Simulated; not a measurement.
# Stack of 1T-HgBr2 under 1T-TiS2, shifted by two thirds of the diagonal in a perpendicular field, part 2 of 2

Aim: how the stack of 1T-HgBr2 under 1T-TiS2, shifted by two thirds of the diagonal screens a field along its normal, and what the field does to its bands. A positive field points along +c.

Plane-wave DFT, LDA, built-in PAW (the session's first sound run).

So far, gap along the path (eV): step 3 (atoms held, field 0, start network, LDA) 0.481; step 6 (field 0.2 V/Å, LDA) 0.490; step 7 (field -0.2 V/Å, LDA) 0.393; step 8 (field 0.35 V/Å, LDA) 0.492; step 10 (PBE spin-orbit, k-mesh 12×12×1, other threshold) 0.450.

## 11. Spin splitting near the zone centre, field 0 (continued)

Groups of levels that meet at the zone centre and whose split, tested at two k, grows in proportion to k or stays under 1 meV; groups that fail this test are left out. Spin splitting, by row:

| level at the first point (eV from the Fermi level) | states | split at k = 0.031 1/A (eV) | split over 2k (eV Å) |
| --- | --- | --- | --- |
| -1.288 | 2 | 0.0135 | 0.2208 |
| -0.9785 | 2 | 0.017 | 0.2781 |
| -0.8837 | 2 | 3.00e-4 | 0 |
| -0.5562 | 2 | 0.0021 | 0.03435 |
| -0.3165 | 2 | 1.00e-4 | 0 |
| -0.188 | 2 | 1.00e-4 | 0 |
| 1.21 | 2 | 0.001 | 0.01636 |
| 1.817 | 2 | 0.0013 | 0.02127 |

## 12. With spin-orbit coupling, k-mesh 12×12×1, field 0.1 V/Å

This step: plane-wave DFT, PBE, fully relativistic PAW with spin-orbit coupling.

The same in a field along the normal.

File input.yaml:

```yaml
crystal:
  lattice:
    - [3.5605338022, 0.0, 0.0]
    - [-1.7802669011, 3.0835127237, 0.0]
    - [0.0, 0.0, 27.5665932968]
  atoms:
    - { symbol: Br, position: [0.6666666667, 0.3333333333, 0.3264821265] }
    - { symbol: Hg, position: [0.0, 0.0, 0.3919471554] }
    - { symbol: Br, position: [0.3333333333, 0.6666666667, 0.4577273587] }
    - { symbol: S, position: [0.3333333333, 0.6666666667, 0.5787977699] }
    - { symbol: Ti, position: [0.6666666667, 0.3333333333, 0.6262257342] }
    - { symbol: S, position: [0.0, 0.0, 0.6735178735] }
kpoints:
  mp_grid: { grid: [12, 12, 1] }
  band_path: { path: [[0, 0, 0], [0.12, 0, 0]], npoints: 24 }
hamiltonian:
  xc: pbe
  pseudopotentials: { kind: paw_fr }
magnetization:
  noncollinear: true
  spin_orbit: true
scf:
  occupations: { method: fermi_dirac, width: 0.05 }
  convergence: { dr2_threshold: 1.0e-09 }
efield:
  axis: 3
  dipole_correction: true
  ramp_position: 0.9547
  ramp_width: 0.0852
  amplitude: 0.1
output:
  write_potential: true
  write_density: true
  volumetric_format: npy
```

The run is started by

```bash
dft run input.yaml --threads 4 --pin off --max-ram 6144MiB --backend cpu --events-out ev --progress --plain --runs-dir out
```

Wall time 68 s (4 threads of Arm Neoverse V2, shared host); peak memory 2.3 GiB.

Numbers from this step:

| Item | Value |
| --- | --- |
| energy at zero smearing | -23729.2849 eV |
| dipole along the normal | 0.05076 e·Å |
| gap along the path | 0.5188 eV |
| smallest direct gap along the path | 0.5188 eV |
| gap, the smaller of path and mesh | 0.5188 eV |

The dipole is 0.0508 e·Å, and the gap 0.519 eV.

## 13. Spin splitting near the zone centre, field 0.1 V/Å

This step: plane-wave DFT, PBE, fully relativistic PAW with spin-orbit coupling; spin splitting near the zone centre.

Numbers from this step:

```
largest split over 2k that stays linear in k : 0.1652 eV Å
```

## 14. Varying the input: basis.xc_grid = 4

This step: plane-wave DFT, LDA, built-in PAW.

A run with a changed input: it repeats the earlier run at 0.1 V/Å with basis.xc_grid to 4.

input.yaml, the sections that differ from step 12:

```yaml
kpoints:
  mp_grid: { grid: [18, 18, 1] }
  band_path:
    path: [[0, 0, 0], [0.5, 0, 0], [0.33333333, 0.33333333, 0], [0, 0, 0]]
    npoints: 16
hamiltonian:
  xc: lda
scf:
  occupations: { method: fermi_dirac, width: 0.05 }
  convergence: { dr2_threshold: 1.0e-10 }
basis:
  xc_grid: 4
# crystal, efield, output: as in step 12
# magnetization: removed
```

The job ended after 18 s (4 threads; peak memory 0.9 GiB; 70 s of CPU time).

This step gave:

- energy at zero smearing: -23103.9849 eV
- dipole along the normal: 0.05252 e·Å
- gap along the path: 0.4882 eV
- smallest direct gap along the path: 0.4882 eV
- gap, the smaller of path and mesh: 0.4882 eV

The electronic bands at the labelled points (eV, zero at the Fermi level of the run, which the smearing sets inside the gap):

| point | band 26 | band 27 | band 28 | band 29 | band 30 | band 31 | band 32 | band 33 |
| --- | --- | --- | --- | --- | --- | --- | --- | --- |
| Γ | -0.40 | -0.40 | -0.21 | -0.21 | 0.28 | 0.28 | 1.17 | 1.65 |
| halfway | -1.60 | -1.41 | -0.71 | -0.57 | 0.46 | 1.23 | 1.59 | 2.18 |
| M | -1.77 | -1.71 | -1.14 | -0.87 | 0.33 | 1.13 | 1.14 | 1.34 |
| halfway | -2.16 | -1.83 | -1.52 | -1.19 | 0.65 | 1.24 | 1.37 | 1.53 |
| K | -2.32 | -2.08 | -1.63 | -1.38 | 0.66 | 1.44 | 1.45 | 1.66 |
| halfway | -1.97 | -1.39 | -1.25 | -0.63 | 0.72 | 1.25 | 1.54 | 2.24 |
| Γ | -0.40 | -0.40 | -0.21 | -0.21 | 0.28 | 0.28 | 1.17 | 1.65 |

| quantity | this run | earlier run | difference |
| --- | --- | --- | --- |
| dipole along the normal (e·Å) | 0.05252 | 0.05252 | 3.8e-8 |
| gap along the path (eV) | 0.4882 | 0.4882 | 0 |
| smallest direct gap along the path (eV) | 0.4882 | 0.4882 | 0 |

Nothing in the table moves by 0.01 in its unit (for the dipole 0.5 % and 5e-5 e·Å).

## 15. A changed input: basis.ecutwfc = "700 eV"

Another changed input: it repeats the earlier run at 0.1 V/Å with basis.ecutwfc to 700 eV.

input.yaml: that of step 14 with these lines changed.

```diff
@@ -33,2 +33,2 @@
 basis:
-  xc_grid: 4
+  ecutwfc: "700 eV"
```

Run time: 39 s. Hardware: 4 threads; peak memory 1.5 GiB; 2.6 min of CPU time.

Numbers from this step:

- energy at zero smearing: -23103.9930 eV
- dipole along the normal: 0.05253 e·Å

Electronic bands along the path, in eV, zero at the Fermi level of the run, which the smearing sets inside the gap:

(Unchanged from step 14.)

| quantity | this run | earlier run | difference |
| --- | --- | --- | --- |
| dipole along the normal (e·Å) | 0.05253 | 0.05252 | 8.5e-6 |
| gap along the path (eV) | 0.4882 | 0.4882 | 6.0e-6 |
| smallest direct gap along the path (eV) | 0.4882 | 0.4882 | 6.0e-6 |

Nothing in the table moves by 0.01 in its unit (for the dipole 0.5 % and 5e-5 e·Å).

## 16. Results

```
gap without field                                       : 0.481 eV
ionisation energy, upper face                           : 6.34 eV
electron affinity, upper face                           : 5.86 eV
step between the vacuum levels                          : 0.194 eV
equivalent conductor thickness, atoms held              : 10.6 Å
largest split over 2k that stays linear in k at 0 V/Å   : 0.278 eV Å
largest split over 2k that stays linear in k at 0.1 V/Å : 0.165 eV Å
```

In words: The induced dipole equals that of a perfect conductor 10.61 Å thick, while the outer atoms lie 9.57 Å apart; an out-of-plane ε follows only once a thickness t is chosen, by 1 − 1/ε = 10.61 Å / t. The two faces differ: the vacuum level above lies 0.19 eV higher than the one below. The gap goes from 0.48 eV to 0.49 eV at 0.35 V/Å. With the field reversed the gap is 0.39 eV at -0.2 V/Å. Semilocal functionals give gaps that are too small, and excitons are not included. The field series itself is without spin-orbit coupling.

[Logs are printed without paths, hosts, clocks, repeated set-up lines and the standing remarks that a program may print on its own settings, such as how far it seeks lower states.]

[Hosts, paths, dates, database ids (printed as entryN), source tags and the programs' standing remarks are cut or masked in the printed files.]

[Maps of the electrostatic potential energy from the program leave out the sawtooth potential of an applied field or a dipole correction, so their vacuum need not be flat; planar profiles and work functions include it.]
